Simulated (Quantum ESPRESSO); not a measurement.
# Carriers in Mg3PN (invented, antiperovskite type), part 4 of 6

Wanted: the gap, valleys, effective masses and constant-relaxation-time transport of Mg3PN (invented, antiperovskite type).

Quantum ESPRESSO 7.5; DFT LDA, scalar-relativistic, plane waves, PseudoDojo norm-conserving pseudopotentials.

So far, gap on the ground-state mesh (eV): step 2 (a first look on a coarse mesh) 1.27; step 3 (relaxing the structure) 1.69. The relaxed cell has a = 4.110 Å (conventional setting).

## Step 5: Bands over the whole zone

Transport needs the bands over the whole zone. They are solved at fixed density on 12×12×12 points, with empty bands.

Input file nscf.in:

```
 &control
  verbosity = 'high'
    calculation='nscf',
    prefix='x',
    outdir='./tmp',
    pseudo_dir='./pseudo',
 /
 &system
  nbnd = 31
    ibrav=0,
    nat=5,
    ntyp=3,
    ecutwfc=84.0,
    occupations='fixed',
 /
 &electrons
  diago_full_acc = .true.
  diago_thr_init = 1.0d-9
    conv_thr=1.0d-12,
    mixing_beta=0.7,
    electron_maxstep=100,
 /
ATOMIC_SPECIES
 P      30.9738  P.upf
 N      14.0070  N.upf
 Mg     24.3050  Mg.upf
CELL_PARAMETERS angstrom
     4.109549730    0.000000000    0.000000000
     0.000000000    4.109549730    0.000000000
     0.000000000    0.000000000    4.109549730
ATOMIC_POSITIONS crystal
 P      0.000000000   0.000000000   0.000000000
 N      0.500000000   0.500000000   0.500000000
 Mg     0.500000000   0.500000000   0.000000000
 Mg     0.500000000   0.000000000   0.500000000
 Mg     0.000000000   0.500000000   0.500000000
K_POINTS automatic
 12 12 12 0 0 0
```

On the command line:

```bash
> OMP_NUM_THREADS=1 mpirun -n 4 pw.x -nk 4 -in nscf.in > nscf.out
```

The program printed:

```text
[banner, memory and clock lines left out]
Program PWSCF v.7.5

     Atomic positions and unit cell read from directory:
     ./tmp/x.save/

     Message from routine setup:
     using ibrav=0 with symmetry is DISCOURAGED, use correct ibrav instead

     G-vector sticks info

     bravais-lattice index     =            0
     lattice parameter (alat)  =       7.7659  a.u.
     unit-cell volume          =     468.3595 (a.u.)^3
     number of atoms/cell      =            5
     number of atomic types    =            3
     number of electrons       =        40.00
     number of Kohn-Sham states=           31
     kinetic-energy cutoff     =      84.0000  Ry
     charge density cutoff     =     336.0000  Ry
     Exchange-correlation= SLA  PW   NOGX NOGC
                           (   1   4   0   0   0   0   0)

     celldm(1)=   7.765923  celldm(2)=   0.000000  celldm(3)=   0.000000
     celldm(4)=   0.000000  celldm(5)=   0.000000  celldm(6)=   0.000000

     crystal axes: (cart. coord. in units of alat)
               a(1) = (   1.000000   0.000000   0.000000 )
               a(2) = (   0.000000   1.000000   0.000000 )
               a(3) = (   0.000000   0.000000   1.000000 )

     reciprocal axes: (cart. coord. in units 2 pi/alat)
               b(1) = (  1.000000  0.000000  0.000000 )
               b(2) = (  0.000000  1.000000  0.000000 )
               b(3) = (  0.000000  0.000000  1.000000 )

     PseudoPot. # 1 for P  read from file:
     ./pseudo/P.upf
     Pseudo is Norm-conserving + core correction, Zval =  5.0
     Using radial grid of 1298 points,  6 beta functions with:
                l(1) =   0
                l(2) =   0
                l(3) =   1
                l(4) =   1
                l(5) =   2
                l(6) =   2

     PseudoPot. # 2 for N  read from file:
     ./pseudo/N.upf
     Pseudo is Norm-conserving + core correction, Zval =  5.0
     Using radial grid of 1058 points,  4 beta functions with:
                l(1) =   0
                l(2) =   0
                l(3) =   1
                l(4) =   1

     PseudoPot. # 3 for Mg read from file:
     ./pseudo/Mg.upf
     Pseudo is Norm-conserving, Zval = 10.0
     Using radial grid of 1510 points,  4 beta functions with:
                l(1) =   0
                l(2) =   0
                l(3) =   1
                l(4) =   1

     atomic species   valence    mass     pseudopotential
     P                 5.00    30.97380     P ( 1.00)
     N                 5.00    14.00700     N ( 1.00)
     Mg               10.00    24.30500     Mg( 1.00)

     48 Sym. Ops., with inversion, found

   Cartesian axes

     site n.     atom                  positions (alat units)
         1        P      tau(   1) = (   0.0000000   0.0000000   0.0000000  )
         2        N      tau(   2) = (   0.5000000   0.5000000   0.5000000  )
         3        Mg     tau(   3) = (   0.5000000   0.5000000   0.0000000  )
         4        Mg     tau(   4) = (   0.5000000   0.0000000   0.5000000  )
         5        Mg     tau(   5) = (   0.0000000   0.5000000   0.5000000  )

   Crystallographic axes

     site n.     atom                  positions (cryst. coord.)
         1        P      tau(   1) = (  0.0000000  0.0000000  0.0000000  )
         2        N      tau(   2) = (  0.5000000  0.5000000  0.5000000  )
         3        Mg     tau(   3) = (  0.5000000  0.5000000  0.0000000  )
         4        Mg     tau(   4) = (  0.5000000  0.0000000  0.5000000  )
         5        Mg     tau(   5) = (  0.0000000  0.5000000  0.5000000  )

     number of k points=    84
                       cart. coord. in units 2pi/alat
        k(    1) = (   0.0000000   0.0000000   0.0000000), wk =   0.0011574
        k(    2) = (   0.0000000   0.0000000   0.0833333), wk =   0.0069444
        k(    3) = (   0.0000000   0.0000000   0.1666667), wk =   0.0069444
        k(    4) = (   0.0000000   0.0000000   0.2500000), wk =   0.0069444
        k(    5) = (   0.0000000   0.0000000   0.3333333), wk =   0.0069444
        k(    6) = (   0.0000000   0.0000000   0.4166667), wk =   0.0069444
        [...]

                       cryst. coord.
        k(    1) = (   0.0000000   0.0000000   0.0000000), wk =   0.0011574
        k(    2) = (   0.0000000   0.0000000   0.0833333), wk =   0.0069444
        k(    3) = (   0.0000000   0.0000000   0.1666667), wk =   0.0069444
        k(    4) = (   0.0000000   0.0000000   0.2500000), wk =   0.0069444
        k(    5) = (   0.0000000   0.0000000   0.3333333), wk =   0.0069444
        k(    6) = (   0.0000000   0.0000000   0.4166667), wk =   0.0069444
        [...]

     Dense  grid:    48693 G-vectors     FFT dimensions: (  45,  45,  45)

     Dynamical RAM for                 wfc:       2.88 MB

     Dynamical RAM for     wfc (w. buffer):       2.88 MB

     Dynamical RAM for           str. fact:       2.23 MB

     Dynamical RAM for           local pot:       0.00 MB

     Dynamical RAM for          nlocal pot:       4.65 MB

     Dynamical RAM for                qrad:       4.41 MB

     Dynamical RAM for          rho,v,vnew:       4.31 MB

     Dynamical RAM for           G-vectors:       3.16 MB

     Dynamical RAM for          h,s,v(r/c):       0.18 MB

     Dynamical RAM for          <psi|beta>:       0.02 MB

     Dynamical RAM for                 psi:       5.76 MB

     Dynamical RAM for                hpsi:       5.76 MB

     Dynamical RAM for      wfcinit/wfcrot:       5.78 MB

     The potential is recalculated from file :
     ./tmp/x.save/charge-density

     Starting wfcs are   23 randomized atomic wfcs +    8 random wfcs

     Band Structure Calculation
     Davidson diagonalization with overlap

     Computing kpt #:     1  of    21 on this pool

     Computing kpt #:     2  of    21 on this pool

     Computing kpt #:     3  of    21 on this pool

     Computing kpt #:     4  of    21 on this pool

     Computing kpt #:     5  of    21 on this pool

     Computing kpt #:     6  of    21 on this pool

     Computing kpt #:     7  of    21 on this pool

     Computing kpt #:     8  of    21 on this pool

     Computing kpt #:     9  of    21 on this pool

     Computing kpt #:    10  of    21 on this pool

     Computing kpt #:    11  of    21 on this pool

     Computing kpt #:    12  of    21 on this pool

     Computing kpt #:    13  of    21 on this pool

     Computing kpt #:    14  of    21 on this pool

     Computing kpt #:    15  of    21 on this pool

     Computing kpt #:    16  of    21 on this pool

     Computing kpt #:    17  of    21 on this pool

     Computing kpt #:    18  of    21 on this pool

     Computing kpt #:    19  of    21 on this pool

     Computing kpt #:    20  of    21 on this pool

     Computing kpt #:    21  of    21 on this pool

     ethr =  1.00E-09,  avg # of iterations = 29.7

     End of band structure calculation

          k = 0.0000 0.0000 0.0000 (  6043 PWs)   bands (ev):

   -66.0964 -66.0839 -66.0839 -33.5946 -33.5946 -33.5946 -33.5773 -33.5773
   -33.5773 -33.4364 -33.4364 -33.4364  -5.6994  -1.4175   4.5761   4.5761
     4.5761   8.1748   8.1748   8.1748   9.8687   9.8687  10.3116  15.0782
    15.0782  15.0782  17.7252  17.7252  17.7252  18.4413  18.4413

          k = 0.0000 0.0000 0.0833 (  6087 PWs)   bands (ev):

   -66.0962 -66.0841 -66.0839 -33.5942 -33.5942 -33.5942 -33.5775 -33.5775
   -33.5774 -33.4370 -33.4366 -33.4366  -5.6777  -1.4232   4.5045   4.6067
     4.6067   7.7488   8.1193   8.1193   9.9189  10.1355  10.7249  14.9057
    14.9057  15.1372  17.3200  18.0302  18.0302  18.2759  18.3019

          k = 0.0000 0.0000 0.1667 (  6083 PWs)   bands (ev):

   -66.0956 -66.0846 -66.0839 -33.5931 -33.5930 -33.5930 -33.5780 -33.5780
   -33.5775 -33.4385 -33.4372 -33.4372  -5.6167  -1.4421   4.3396   4.6955
     4.6955   6.9975   7.9615   7.9615  10.0651  10.5751  11.7483  14.5894
    14.5894  15.3138  16.4939  17.7070  17.7070  17.8462  19.0578

          k = 0.0000 0.0000 0.2500 (  6091 PWs)   bands (ev):

   -66.0948 -66.0855 -66.0839 -33.5916 -33.5913 -33.5913 -33.5789 -33.5789
   -33.5777 -33.4407 -33.4380 -33.4380  -5.5295  -1.4771   4.1847   4.8315
     4.8315   6.2544   7.7287   7.7287  10.2924  11.1161  13.0042  14.3401
    14.3401  15.6066  15.6222  17.1665  17.1665  17.2874  19.7690

     [... levels at further points cut ...]
          k =-0.5000-0.5000-0.5000 (  6008 PWs)   bands (ev):

   -66.0880 -66.0880 -66.0880 -33.6097 -33.6097 -33.6097 -33.5564 -33.5564
   -33.5564 -33.5119 -33.4115 -33.4115  -4.9119  -0.4242   4.0459   4.0459
     4.0459   4.8516   4.8516   4.8516  12.5526  12.5526  12.5526  16.5137
    16.7962  16.7962  16.7962  20.0497  20.0497  20.5567  22.2065

     highest occupied, lowest unoccupied level (ev):     8.1748    9.8687

     XML data file, pseudopotentials, collected wavefunctions
```

Run time: 32 s. Hardware: 4 MPI ranks of Arm Neoverse V1, shared host; peak memory 0.08 GiB.

Numbers from this step:

```yaml
gap_on_the_band_mesh: 1.694 eV
```

## Step 6: Bands along a path

Eigenvalues along a path through the zone show the dispersion between the points of the mesh.

A path through the symmetry points, for the eye.

bands.in, as its differences from nscf.in of step 5:

```diff
@@ -2,3 +2,3 @@
   verbosity = 'high'
-    calculation='nscf',
+    calculation='bands',
     prefix='x',
@@ -36,3 +36,12 @@
  Mg     0.000000000   0.500000000   0.500000000
-K_POINTS automatic
- 12 12 12 0 0 0
+K_POINTS crystal
+ 50
+   0.000000000  0.000000000  0.000000000 1
+   0.000000000  0.062500000  0.000000000 1
+   0.000000000  0.125000000  0.000000000 1
+   0.000000000  0.187500000  0.000000000 1
+   0.000000000  0.250000000  0.000000000 1
+   0.000000000  0.312500000  0.000000000 1
+   0.000000000  0.375000000  0.000000000 1
+   0.000000000  0.437500000  0.000000000 1
+      [... 42 more points cut here ...]
```

On the command line:

```bash
> OMP_NUM_THREADS=1 mpirun -n 4 pw.x -nk 4 -in bands.in > bands.out
```

The program printed:

```text
[banner, memory and clock lines left out]
Program PWSCF v.7.5

     Atomic positions and unit cell read from directory:
     ./tmp/x.save/

     Message from routine setup:
     using ibrav=0 with symmetry is DISCOURAGED, use correct ibrav instead

     G-vector sticks info

     bravais-lattice index     =            0
     lattice parameter (alat)  =       7.7659  a.u.
     unit-cell volume          =     468.3595 (a.u.)^3
     number of atoms/cell      =            5
     number of atomic types    =            3
     number of electrons       =        40.00
     number of Kohn-Sham states=           31
     kinetic-energy cutoff     =      84.0000  Ry
     charge density cutoff     =     336.0000  Ry
     Exchange-correlation= SLA  PW   NOGX NOGC
                           (   1   4   0   0   0   0   0)

     celldm(1)=   7.765923  celldm(2)=   0.000000  celldm(3)=   0.000000
     celldm(4)=   0.000000  celldm(5)=   0.000000  celldm(6)=   0.000000

     crystal axes: (cart. coord. in units of alat)
               a(1) = (   1.000000   0.000000   0.000000 )
               a(2) = (   0.000000   1.000000   0.000000 )
               a(3) = (   0.000000   0.000000   1.000000 )

     reciprocal axes: (cart. coord. in units 2 pi/alat)
               b(1) = (  1.000000  0.000000  0.000000 )
               b(2) = (  0.000000  1.000000  0.000000 )
               b(3) = (  0.000000  0.000000  1.000000 )

     PseudoPot. # 1 for P  read from file:
     ./pseudo/P.upf
     Pseudo is Norm-conserving + core correction, Zval =  5.0
     Using radial grid of 1298 points,  6 beta functions with:
                l(1) =   0
                l(2) =   0
                l(3) =   1
                l(4) =   1
                l(5) =   2
                l(6) =   2

     PseudoPot. # 2 for N  read from file:
     ./pseudo/N.upf
     Pseudo is Norm-conserving + core correction, Zval =  5.0
     Using radial grid of 1058 points,  4 beta functions with:
                l(1) =   0
                l(2) =   0
                l(3) =   1
                l(4) =   1

     PseudoPot. # 3 for Mg read from file:
     ./pseudo/Mg.upf
     Pseudo is Norm-conserving, Zval = 10.0
     Using radial grid of 1510 points,  4 beta functions with:
                l(1) =   0
                l(2) =   0
                l(3) =   1
                l(4) =   1

     atomic species   valence    mass     pseudopotential
     P                 5.00    30.97380     P ( 1.00)
     N                 5.00    14.00700     N ( 1.00)
     Mg               10.00    24.30500     Mg( 1.00)

     48 Sym. Ops., with inversion, found

   Cartesian axes

     site n.     atom                  positions (alat units)
         1        P      tau(   1) = (   0.0000000   0.0000000   0.0000000  )
         2        N      tau(   2) = (   0.5000000   0.5000000   0.5000000  )
         3        Mg     tau(   3) = (   0.5000000   0.5000000   0.0000000  )
         4        Mg     tau(   4) = (   0.5000000   0.0000000   0.5000000  )
         5        Mg     tau(   5) = (   0.0000000   0.5000000   0.5000000  )

   Crystallographic axes

     site n.     atom                  positions (cryst. coord.)
         1        P      tau(   1) = (  0.0000000  0.0000000  0.0000000  )
         2        N      tau(   2) = (  0.5000000  0.5000000  0.5000000  )
         3        Mg     tau(   3) = (  0.5000000  0.5000000  0.0000000  )
         4        Mg     tau(   4) = (  0.5000000  0.0000000  0.5000000  )
         5        Mg     tau(   5) = (  0.0000000  0.5000000  0.5000000  )

     number of k points=    50
                       cart. coord. in units 2pi/alat
        k(    1) = (   0.0000000   0.0000000   0.0000000), wk =   0.0400000
        k(    2) = (   0.0000000   0.0625000   0.0000000), wk =   0.0400000
        k(    3) = (   0.0000000   0.1250000   0.0000000), wk =   0.0400000
        k(    4) = (   0.0000000   0.1875000   0.0000000), wk =   0.0400000
        k(    5) = (   0.0000000   0.2500000   0.0000000), wk =   0.0400000
        k(    6) = (   0.0000000   0.3125000   0.0000000), wk =   0.0400000
        [...]

                       cryst. coord.
        k(    1) = (   0.0000000   0.0000000   0.0000000), wk =   0.0400000
        k(    2) = (   0.0000000   0.0625000   0.0000000), wk =   0.0400000
        k(    3) = (   0.0000000   0.1250000   0.0000000), wk =   0.0400000
        k(    4) = (   0.0000000   0.1875000   0.0000000), wk =   0.0400000
        k(    5) = (   0.0000000   0.2500000   0.0000000), wk =   0.0400000
        k(    6) = (   0.0000000   0.3125000   0.0000000), wk =   0.0400000
        [...]

     Dense  grid:    48693 G-vectors     FFT dimensions: (  45,  45,  45)

     Dynamical RAM for                 wfc:       2.88 MB

     Dynamical RAM for     wfc (w. buffer):       2.88 MB

     Dynamical RAM for           str. fact:       2.23 MB

     Dynamical RAM for           local pot:       0.00 MB

     Dynamical RAM for          nlocal pot:       4.65 MB

     Dynamical RAM for                qrad:       4.41 MB

     Dynamical RAM for          rho,v,vnew:       4.31 MB

     Dynamical RAM for           G-vectors:       3.16 MB

     Dynamical RAM for          h,s,v(r/c):       0.18 MB

     Dynamical RAM for          <psi|beta>:       0.02 MB

     Dynamical RAM for                 psi:       5.76 MB

     Dynamical RAM for                hpsi:       5.76 MB

     Dynamical RAM for      wfcinit/wfcrot:       5.78 MB

     The potential is recalculated from file :
     ./tmp/x.save/charge-density

     Starting wfcs are   23 randomized atomic wfcs +    8 random wfcs

     Band Structure Calculation
     Davidson diagonalization with overlap

     Computing kpt #:     1  of    13 on this pool

     Computing kpt #:     2  of    13 on this pool

     Computing kpt #:     3  of    13 on this pool

     Computing kpt #:     4  of    13 on this pool

     Computing kpt #:     5  of    13 on this pool

     Computing kpt #:     6  of    13 on this pool

     Computing kpt #:     7  of    13 on this pool

     Computing kpt #:     8  of    13 on this pool

     Computing kpt #:     9  of    13 on this pool

     Computing kpt #:    10  of    13 on this pool

     Computing kpt #:    11  of    13 on this pool

     Computing kpt #:    12  of    13 on this pool

     Computing kpt #:    13  of    13 on this pool

     ethr =  1.00E-09,  avg # of iterations = 27.8

     End of band structure calculation

          k = 0.0000 0.0000 0.0000 (  6043 PWs)   bands (ev):

   -66.0964 -66.0839 -66.0839 -33.5946 -33.5946 -33.5946 -33.5773 -33.5773
   -33.5773 -33.4364 -33.4364 -33.4364  -5.6994  -1.4175   4.5761   4.5761
     4.5761   8.1748   8.1748   8.1748   9.8687   9.8687  10.3116  15.0782
    15.0782  15.0782  17.7252  17.7252  17.7252  18.4413  18.4413

          k = 0.0000 0.0625 0.0000 (  6075 PWs)   bands (ev):

   -66.0962 -66.0840 -66.0839 -33.5943 -33.5943 -33.5943 -33.5774 -33.5774
   -33.5774 -33.4367 -33.4365 -33.4365  -5.6871  -1.4206   4.5346   4.5934
     4.5934   7.9123   8.1434   8.1434   9.8970  10.0424  10.5445  14.9746
    14.9746  15.1114  17.4836  17.9230  17.9230  18.3393  18.3393

          k = 0.0000 0.1250 0.0000 (  6095 PWs)   bands (ev):

   -66.0959 -66.0843 -66.0839 -33.5937 -33.5937 -33.5937 -33.5777 -33.5777
   -33.5774 -33.4376 -33.4369 -33.4369  -5.6515  -1.4307   4.4275   4.6443
     4.6443   7.3815   8.0520   8.0520   9.9806  10.3403  11.1924  14.7476
    14.7476  15.2108  16.9277  17.9525  17.9525  18.0861  18.5668

          k = 0.0000 0.1875 0.0000 (  6103 PWs)   bands (ev):

   -66.0954 -66.0848 -66.0839 -33.5928 -33.5926 -33.5926 -33.5782 -33.5782
   -33.5776 -33.4390 -33.4374 -33.4374  -5.5967  -1.4493   4.2959   4.7257
     4.7257   6.8065   7.9088   7.9088  10.1152  10.7032  12.0477  14.5168
    14.5168  15.3761  16.2725  17.5726  17.5726  17.7130  19.3361

     [... levels at further points cut ...]
          k = 0.5000 0.5000 0.0000 (  6088 PWs)   bands (ev):

   -66.0880 -66.0880 -66.0880 -33.6098 -33.5832 -33.5832 -33.5822 -33.5822
   -33.5564 -33.4786 -33.4435 -33.4115  -5.1078  -0.8930   2.6987   2.6987
     5.3845   7.2442   7.2442   7.7309   9.9986  10.8070  12.3019  12.3019
    16.7729  16.7729  17.6985  17.6985  19.1416  19.5761  20.0108

     XML data file, pseudopotentials, collected wavefunctions
```

Run time: 19 s. Hardware: 4 MPI ranks; peak memory 0.08 GiB; 77 s of CPU time.

Electronic bands along the path, in eV, zero at the Fermi or highest occupied level of the dense run; v1 is the highest filled band, c1 the lowest empty one:

```csv
point,v4,v3,v2,v1,c1,c2,c3,c4
Γ,-3.60,0.00,0.00,0.00,1.69,1.69,2.14,6.90
halfway,-3.34,-1.92,-0.45,-0.45,2.12,2.94,4.83,6.17
X,-2.98,-2.98,-1.00,-1.00,2.75,4.14,5.91,5.99
halfway,-2.89,-1.90,-1.08,-0.76,3.12,3.40,4.87,5.37
M,-2.79,-0.93,-0.93,-0.44,1.82,2.63,4.13,4.13
halfway,-3.14,-2.52,-0.67,-0.56,2.72,4.04,5.04,5.04
Γ,-3.60,0.00,0.00,0.00,1.69,1.69,2.14,6.90
halfway,-3.78,-1.47,-1.43,-1.43,4.14,4.67,4.67,5.23
R,-4.13,-3.32,-3.32,-3.32,4.38,4.38,4.38,8.34
halfway,-3.60,-2.49,-1.60,-0.84,3.00,4.16,4.57,5.74
X,-2.98,-2.98,-1.00,-1.00,2.75,4.14,5.91,5.99
jump to R,-4.13,-3.32,-3.32,-3.32,4.38,4.38,4.38,8.34
halfway,-3.54,-2.22,-1.94,-1.94,3.04,4.25,4.25,5.45
M,-2.79,-0.93,-0.93,-0.44,1.82,2.63,4.13,4.13
```

On this path the gap is direct, 1.69 eV, with the valence top at Γ and the conduction bottom at Γ.

[end of part 4 of 6]

[Launcher and loader lines and one remark on files are left out of these logs.]

[Logs are printed without paths, hosts, clocks, repeated set-up lines and the standing remarks that a program may print on its own settings, such as how far it seeks lower states.]

[Hosts, paths, dates, database ids (printed as entryN), source tags and the programs' standing remarks are cut or masked in the printed files.]
